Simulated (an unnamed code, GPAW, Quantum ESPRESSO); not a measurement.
# Zr3Ti5H8 (Ti on 62 % of the Zr sites, one arrangement): spectral function in the small cell's zone, part 4 of 7

Wanted: the spectral function A(k,E) of Zr3Ti5H8 (Ti on 62 % of the Zr sites, one arrangement) along the parent's path.

unnamed code, Quantum ESPRESSO 7.5 and GPAW 26.7.0; DFT, PBEsol, plane-wave PAW, default files, scalar-relativistic (the session's first sound run).

So far. Step 3 (Unfolding onto the small cell): The largest force component on a free atom is 0.008 eV/Å, so the atoms are at rest for these settings too. At the Fermi level the DOS is 8.95 states/eV a cell, and on the broadened curves Ti 3d holds 64 % of the total there. Step 4 (Quantum ESPRESSO: self-consistent run): The run ends at a pressure of -1.48 GPa, with forces up to 0.014 eV/Å.

The structure was built from a prototype and need not be the compound's stable phase.

### 5. Projected DOS and spectra

Level of this step: DFT, PBEsol, plane waves, ultrasoft GBRV pseudopotentials, scalar-relativistic (Quantum ESPRESSO).

projwfc.x splits the states by atom and shell, which the spectra need, since each shell has its own cross section.

Contents of projwfc.in:

```
&projwfc
  prefix = 'pes'
  outdir = './tmp'
  filpdos = 'pes'
  ngauss = 0
  degauss = 0.00735
  DeltaE = 0.05
  Emin = -17.59
  Emax = 24.41
/
```

Started as:

```console
> OMP_NUM_THREADS=1 mpirun -n 4 projwfc.x -in projwfc.in > projwfc.out
```

Output:

```text
[banner, memory and clock lines left out]
Program PROJWFC v.7.5 starts

          URL

     ./tmp/pes.save/

     IMPORTANT: XC functional enforced from input :
     Exchange-correlation= PBESOL
                           (   1   4  10   8   0   0   0)
     Any further DFT definition will be discarded
     Please, verify this is what you really want

     Check: negative core charge=   -0.000005

     negative rho (up, down):  1.897E-01 0.000E+00

     Gaussian broadening (read from input): ngauss,degauss=   0    0.007350

     Calling projwave ....
     one sub-group per band group will be used

     linear algebra parallelized on   4 procs

  Problem Sizes
  natomwfc =           97
  nx       =           49
  nbnd     =           70
  nkstot   =           68
  npwx     =         1288
  nkb      =          160

     Atomic states used for projection
     (read from pseudopotential files):

     state #   1: atom   1 (Ti ), wfc  1 (l=0 m= 1)
     state #   2: atom   1 (Ti ), wfc  2 (l=1 m= 1)
     state #   3: atom   1 (Ti ), wfc  2 (l=1 m= 2)
     state #   4: atom   1 (Ti ), wfc  2 (l=1 m= 3)
     state #   5: atom   1 (Ti ), wfc  3 (l=0 m= 1)
     state #   6: atom   1 (Ti ), wfc  4 (l=2 m= 1)
     state #   7: atom   1 (Ti ), wfc  4 (l=2 m= 2)
     state #   8: atom   1 (Ti ), wfc  4 (l=2 m= 3)
     state #   9: atom   1 (Ti ), wfc  4 (l=2 m= 4)
     state #  10: atom   1 (Ti ), wfc  4 (l=2 m= 5)
     state #  11: atom   2 (Ti ), wfc  1 (l=0 m= 1)
     state #  12: atom   2 (Ti ), wfc  2 (l=1 m= 1)
     state #  13: atom   2 (Ti ), wfc  2 (l=1 m= 2)
     state #  14: atom   2 (Ti ), wfc  2 (l=1 m= 3)
     state #  15: atom   2 (Ti ), wfc  3 (l=0 m= 1)
     state #  16: atom   2 (Ti ), wfc  4 (l=2 m= 1)
[...]
state #  31: atom   4 (Zr ), wfc  1 (l=0 m= 1)
     state #  32: atom   4 (Zr ), wfc  2 (l=1 m= 1)
     state #  33: atom   4 (Zr ), wfc  2 (l=1 m= 2)
     state #  34: atom   4 (Zr ), wfc  2 (l=1 m= 3)
     state #  35: atom   4 (Zr ), wfc  3 (l=2 m= 1)
     state #  36: atom   4 (Zr ), wfc  3 (l=2 m= 2)
     state #  37: atom   4 (Zr ), wfc  3 (l=2 m= 3)
     state #  38: atom   4 (Zr ), wfc  3 (l=2 m= 4)
     state #  39: atom   4 (Zr ), wfc  3 (l=2 m= 5)
     state #  40: atom   4 (Zr ), wfc  4 (l=0 m= 1)
     state #  41: atom   4 (Zr ), wfc  5 (l=1 m= 1)
     state #  42: atom   4 (Zr ), wfc  5 (l=1 m= 2)
     state #  43: atom   4 (Zr ), wfc  5 (l=1 m= 3)
[...]
state #  56: atom   6 (Ti ), wfc  2 (l=1 m= 2)
     state #  57: atom   6 (Ti ), wfc  2 (l=1 m= 3)
     state #  58: atom   6 (Ti ), wfc  3 (l=0 m= 1)
     state #  59: atom   6 (Ti ), wfc  4 (l=2 m= 1)
     state #  60: atom   6 (Ti ), wfc  4 (l=2 m= 2)
     state #  61: atom   6 (Ti ), wfc  4 (l=2 m= 3)
     state #  62: atom   6 (Ti ), wfc  4 (l=2 m= 4)
     state #  63: atom   6 (Ti ), wfc  4 (l=2 m= 5)
     state #  64: atom   7 (Zr ), wfc  1 (l=0 m= 1)
     state #  65: atom   7 (Zr ), wfc  2 (l=1 m= 1)
     state #  66: atom   7 (Zr ), wfc  2 (l=1 m= 2)
[...]
state #  82: atom   8 (Zr ), wfc  3 (l=2 m= 2)
     state #  83: atom   8 (Zr ), wfc  3 (l=2 m= 3)
     state #  84: atom   8 (Zr ), wfc  3 (l=2 m= 4)
     state #  85: atom   8 (Zr ), wfc  3 (l=2 m= 5)
     state #  86: atom   8 (Zr ), wfc  4 (l=0 m= 1)
     state #  87: atom   8 (Zr ), wfc  5 (l=1 m= 1)
     state #  88: atom   8 (Zr ), wfc  5 (l=1 m= 2)
     state #  89: atom   8 (Zr ), wfc  5 (l=1 m= 3)
     state #  90: atom   9 (H  ), wfc  1 (l=0 m= 1)
     state #  91: atom  10 (H  ), wfc  1 (l=0 m= 1)
     state #  92: atom  11 (H  ), wfc  1 (l=0 m= 1)
     state #  93: atom  12 (H  ), wfc  1 (l=0 m= 1)
     state #  94: atom  13 (H  ), wfc  1 (l=0 m= 1)
     state #  95: atom  14 (H  ), wfc  1 (l=0 m= 1)
     state #  96: atom  15 (H  ), wfc  1 (l=0 m= 1)
     state #  97: atom  16 (H  ), wfc  1 (l=0 m= 1)

 k =   0.0000000000  0.0000000000  0.0000000000
==== e(   1) =   -44.39699 eV ====
     psi = 0.299*[#   1]+0.293*[#  44]+0.293*[#  54]+0.042*[#  21]+0.012*[#  11]
          +0.010*[#  90]+0.010*[#  96]+0.008*[#  73]+0.008*[#  86]+0.007*[#  40]
          +0.004*[#  91]+0.004*[#  97]+0.002*[#  92]+0.002*[#  94]+0.001*[#  36]
          +0.001*[#  71]+0.001*[#  84]
    |psi|^2 = 1.000
==== e(   2) =   -44.37093 eV ====
     psi = 0.619*[#   1]+0.175*[#  44]+0.175*[#  54]+0.010*[#  21]+0.002*[#  92]
          +0.002*[#  94]+0.002*[#  91]+0.002*[#  97]+0.002*[#   5]+0.001*[#  68]
          +0.001*[#  81]
    |psi|^2 = 1.000
==== e(   3) =   -44.36089 eV ====
     psi = 0.492*[#  44]+0.492*[#  54]+0.003*[#  37]+0.002*[#  71]+0.002*[#  84]
          +0.002*[#  48]+0.002*[#  58]+0.001*[#  39]+0.001*[#  73]+0.001*[#  86]

    |psi|^2 = 1.000
==== e(   4) =   -44.32492 eV ====
     psi = 0.913*[#  21]+0.044*[#   1]+0.007*[#  44]+0.007*[#  54]+0.005*[#  11]
          +0.004*[#  38]+0.002*[#  25]+0.002*[#  40]+0.002*[#  69]+0.002*[#  82]
          +0.002*[#  92]+0.002*[#  94]+0.001*[#  35]
    |psi|^2 = 1.000
==== e(   5) =   -44.27634 eV ====
     psi = 0.949*[#  11]+0.011*[#   1]+0.004*[#  44]+0.004*[#  54]+0.003*[#  93]
          +0.003*[#  95]+0.003*[#  38]+0.002*[#  15]+0.002*[#  40]+0.002*[#  91]
          +0.002*[#  97]+0.002*[#  35]+0.002*[#  73]+0.002*[#  86]+0.001*[#   5]
          +0.001*[#  21]
    |psi|^2 = 1.000
==== e(   6) =   -36.06358 eV ====
     psi = 0.428*[#  31]+0.257*[#  64]+0.257*[#  77]+0.010*[#  93]+0.010*[#  95]
          +0.004*[#  25]+0.004*[#  92]+0.004*[#  94]+0.003*[#  15]+0.002*[#  73]
          +0.002*[#  86]+0.002*[#  48]+0.002*[#  58]+0.002*[#  91]+0.002*[#  97]
          +0.001*[#  36]+0.001*[#  71]+0.001*[#  84]
    |psi|^2 = 1.000
==== e(   7) =   -35.98903 eV ====
     psi = 0.524*[#  31]+0.214*[#  64]+0.214*[#  77]+0.016*[#  40]+0.003*[#  92]
          +0.003*[#  94]+0.003*[#  73]+0.003*[#  86]+0.002*[#  36]+0.002*[#  91]
          +0.002*[#  97]+0.002*[#  68]+0.002*[#  81]+0.001*[#  69]+0.001*[#  82]
          +0.001*[#  71]+0.001*[#  84]
    |psi|^2 = 1.000
==== e(   8) =   -35.93949 eV ====
     psi = 0.477*[#  64]+0.477*[#  77]+0.013*[#  73]+0.013*[#  86]+0.004*[#  37]
          +0.003*[#  71]+0.003*[#  84]+0.002*[#  39]+0.001*[#  48]+0.001*[#  58]
          +0.001*[#  68]+0.001*[#  81]
    |psi|^2 = 1.000
==== e(   9) =   -20.99065 eV ====
     psi = 0.274*[#  47]+0.274*[#  57]+0.187*[#   3]+0.147*[#  23]+0.023*[#   2]
          +0.019*[#  22]+0.014*[#  45]+0.014*[#  55]+0.014*[#  90]+0.014*[#  96]
          +0.006*[#  12]+0.003*[#  91]+0.003*[#  97]+0.002*[#  13]+0.001*[#  92]
          +0.001*[#  94]
    |psi|^2 = 1.000
==== e(  10) =   -20.91787 eV ====
     psi = 0.269*[#   3]+0.181*[#  23]+0.150*[#  47]+0.150*[#  57]+0.061*[#  45]
[...]
+0.002*[#  55]
[...]
+0.001*[#  13]
[...]
+0.003*[#  93]+0.003*[#  95]
[...]
+0.006*[#  67]+0.006*[#  80]+0.002*[#  43]+0.001*[#  24]
[...]
+0.002*[#  92]+0.002*[#  94]+0.001*[#  93]+0.001*[#  95]
[...]
+0.001*[#  75]+0.001*[#  88]
[...]
+0.002*[#  75]+0.002*[#  88]+0.001*[#  76]+0.001*[#  89]
[...]
+0.003*[#  74]+0.003*[#  87]+0.001*[#  75]+0.001*[#  88]
[...]
+0.005*[#  52]+0.005*[#  62]
[...]
+0.001*[#   7]+0.001*[#  27]
[...]
+0.002*[#  68]+0.002*[#  81]+0.001*[#  19]
[...]
+0.002*[#  32]+0.001*[#  45]+0.001*[#  55]+0.001*[#  12]
[...]
+0.002*[#  96]+0.001*[#   2]
[...]
+0.001*[#   3]+0.001*[#  23]
[...]
+0.004*[#  55]+0.002*[#  42]+0.001*[#  33]
[...]
+0.003*[#  19]+0.002*[#   5]
[...]
+0.002*[#   6]+0.001*[#  21]
[...]
+0.001*[#  83]
[...]
+0.001*[#  77]
[...]
+0.001*[#  63]
[...]
+0.001*[#  62]
[...]
+0.002*[#  25]+0.001*[#  17]+0.001*[#  36]
[...]
+0.001*[#   9]+0.001*[#  15]+0.001*[#  40]
[...]
+0.002*[#  34]+0.001*[#  76]+0.001*[#  89]
[...]
+0.016*[#  69]+0.016*[#  82]+0.003*[#  15]+0.002*[#   5]
[...]
+0.025*[#   8]+0.017*[#  37]+0.001*[#  73]+0.001*[#  86]
[...]
+0.002*[#  12]
[...]
+0.011*[#  69]+0.011*[#  82]
[...]
+0.006*[#  70]+0.006*[#  83]
[...]
+0.001*[#  63]
[...]
+0.020*[#  82]+0.005*[#  51]+0.005*[#  61]
[...]
+0.022*[#   8]+0.009*[#  70]+0.009*[#  83]
[...]
+0.003*[#  52]+0.003*[#  62]+0.001*[#  17]+0.001*[#  40]
[...]
+0.005*[#  85]+0.001*[#  15]+0.001*[#  50]+0.001*[#  60]
[...]
+0.005*[#  83]+0.005*[#  52]+0.005*[#  62]+0.002*[#  39]
[...]
+0.002*[#  18]+0.002*[#  49]+0.002*[#  59]
[...]
+0.001*[#  69]+0.001*[#  82]+0.001*[#  49]+0.001*[#  59]
[...]
+0.002*[#  81]+0.001*[#  71]+0.001*[#  84]
[...]
+0.001*[#  62]
[...]
k =   0.0000000000  0.0000000000  0.2164082312
[...]
+0.002*[#  97]+0.001*[#  11]+0.001*[#  42]+0.001*[#  68]
[...]
+0.001*[#  76]+0.001*[#  86]+0.001*[#  89]
[...]
+0.001*[#  68]+0.001*[#  81]+0.001*[#  69]+0.001*[#  71]
[...]
+0.001*[#  58]+0.001*[#  68]+0.001*[#  81]
[...]
+0.002*[#  94]+0.001*[#  76]+0.001*[#  89]
[...]
+0.007*[#  46]+0.007*[#  56]+0.002*[#  14]+0.001*[#  24]
[...]
+0.081*[#  45]+0.081*[#  55]+0.059*[#  14]+0.001*[#  24]
[...]
k =   0.0000000000  0.0000000000  0.4328164624
[...]
k =   0.0000000000  0.0000000000 -0.6492246936
[...]
+0.002*[#  71]+0.002*[#  84]+0.001*[#  73]+0.001*[#  86]
[...]
+0.003*[#  71]+0.003*[#  84]+0.001*[#  68]+0.001*[#  81]
[...]
psi = 0.385*[#  47]+0.385*[#  57]+0.112*[#  46]+0.112*[#  56]
[...]
psi = 0.673*[#  14]+0.324*[#   4]+0.001*[#  24]
[...]
+0.001*[#  35]
[...]
+0.002*[#  36]
[...]
+0.001*[#  25]+0.001*[#  35]+0.001*[#  75]+0.001*[#  88]
[...]
+0.003*[#  39]
[...]
psi = 0.481*[#  67]+0.481*[#  80]+0.017*[#  76]+0.017*[#  89]
[...]
+0.005*[#  45]+0.005*[#  55]+0.001*[#   6]+0.001*[#  26]
[...]
+0.005*[#  22]+0.005*[#   2]+0.003*[#  42]
[...]
+0.003*[#  44]+0.003*[#  54]+0.001*[#  41]
[...]
+0.005*[#   1]
[...]
+0.001*[#   5]+0.001*[#  25]+0.001*[#  40]
[...]
+0.002*[#  22]+0.001*[#   3]+0.001*[#  23]
[...]
+0.001*[#  87]
[...]
+0.003*[#  34]+0.002*[#  69]+0.002*[#  82]
[...]
+0.001*[#  89]
[...]
+0.001*[#  92]+0.001*[#  93]+0.001*[#  94]+0.001*[#  95]
[...]
+0.
[... cut ...]
[#  19]
[...]
+0.001*[#  10]+0.001*[#  11]
[...]
+0.002*[#  74]+0.002*[#  87]+0.001*[#  22]+0.001*[#  33]
[...]
+0.001*[#  38]+0.001*[#   3]
[...]
+0.001*[#  88]
[...]
+0.001*[#  78]+0.001*[#  87]
[...]
+0.001*[#  42]+0.001*[#   4]
[...]
+0.001*[#  90]+0.001*[#  96]
[...]
+0.002*[#  14]+0.001*[#   6]+0.002*[#  38]+0.001*[#  40]
[...]
+0.001*[#  54]+0.001*[#  66]+0.001*[#  79]
[...]
+0.001*[#  25]
[...]
+0.001*[#  17]+0.001*[#  12]
    |psi|^2 = 0.970
==== e(  49) =    11.54161 eV ====
     psi = 0.072*[#  43]+0.066*[#  37]+0.061*[#  74]+0.061*[#  87]+0.053*[#  50]
[...]
+0.001*[#  24]+0.001*[#  76]+0.001*[#  89]
    |psi|^2 = 0.977
==== e(  50) =    11.77017 eV ====
     psi = 0.115*[#  20]+0.094*[#  30]+0.089*[#  39]+0.072*[#  10]+0.037*[#  28]
[...]
+0.002*[#   7]+0.002*[#   5]
    |psi|^2 = 0.963
==== e(  51) =    12.00631 eV ====
     psi = 0.079*[#  37]+0.063*[#  18]+0.058*[#  19]+0.043*[#   9]+0.042*[#  68]
[...]
+0.001*[#  52]+0.001*[#  62]
    |psi|^2 = 0.971
==== e(  52) =    12.09391 eV ====
     psi = 0.215*[#  28]+0.109*[#   8]+0.093*[#  50]+0.093*[#  60]+0.085*[#  37]
[...]
|psi|^2 = 0.959
==== e(  53) =    12.37585 eV ====
     psi = 0.150*[#  18]+0.148*[#   8]+0.087*[#  28]+0.055*[#  37]+0.037*[#  53]
[...]
+0.001*[#  38]+0.001*[#  42]+0.001*[#  26]
    |psi|^2 = 0.973
==== e(  54) =    12.49598 eV ====
     psi = 0.047*[#  26]+0.045*[#   6]+0.041*[#  16]+0.040*[#  49]+0.040*[#  59]
[...]
+0.002*[#  43]+0.002*[#  75]+0.002*[#  88]+0.001*[#  15]
    |psi|^2 = 0.965
==== e(  55) =    13.04144 eV ====
     psi = 0.092*[#  30]+0.088*[#  20]+0.075*[#   9]+0.060*[#  38]+0.056*[#  29]
[...]
+0.008*[#   5]+0.008*[#  52]+0.008*[#  62]+0.007*[#  71]+0.007*[#  84]
          +0.007*[#  68]+0.007*[#  81]+0.006*[#  49]+0.006*[#  59]+0.005*[#   8]
          +0.004*[#  70]+0.004*[#  83]+0.003*[#  51]+0.003*[#  61]+0.003*[#  73]
          +0.003*[#  86]+0.002*[#  17]+0.002*[#  76]+0.002*[#  89]+0.002*[#   7]
          +0.002*[#  69]+0.002*[#  82]+0.001*[#  36]+0.001*[#  48]+0.001*[#  58]

    |psi|^2 = 0.959
==== e(  56) =    13.15842 eV ====
     psi = 0.143*[#  52]+0.143*[#  62]+0.103*[#  19]+0.096*[#  29]+0.071*[#  71]
          +0.071*[#  84]+0.033*[#   9]+0.032*[#  10]+0.026*[#  38]+0.023*[#  39]
          +0.021*[#  49]+0.021*[#  59]+0.017*[#  68]+0.017*[#  81]+0.016*[#  20]
          +0.015*[#  16]+0.015*[#  30]+0.012*[#  35]+0.012*[#   6]+0.010*[#  53]
          +0.010*[#  63]+0.008*[#  27]+0.006*[#   8]+0.00
```

This step gave:

* share of occupied states in no projected shell: 0.0118 of the occupied states in the window
* DOS at the Fermi level: 8.952 states/eV/cell

[end of part 4 of 7]

[Logs are printed without paths, hosts, clocks, repeated set-up lines and the standing remarks that a program may print on its own settings, such as how far it seeks lower states.]

[Hosts, paths, dates, database ids (printed as entryN), source tags and the programs' standing remarks are cut or masked in the printed files.]

[Maps of the electrostatic potential energy from the unnamed code leave out the sawtooth potential of an applied field or a dipole correction, so their vacuum need not be flat; work functions include it.]
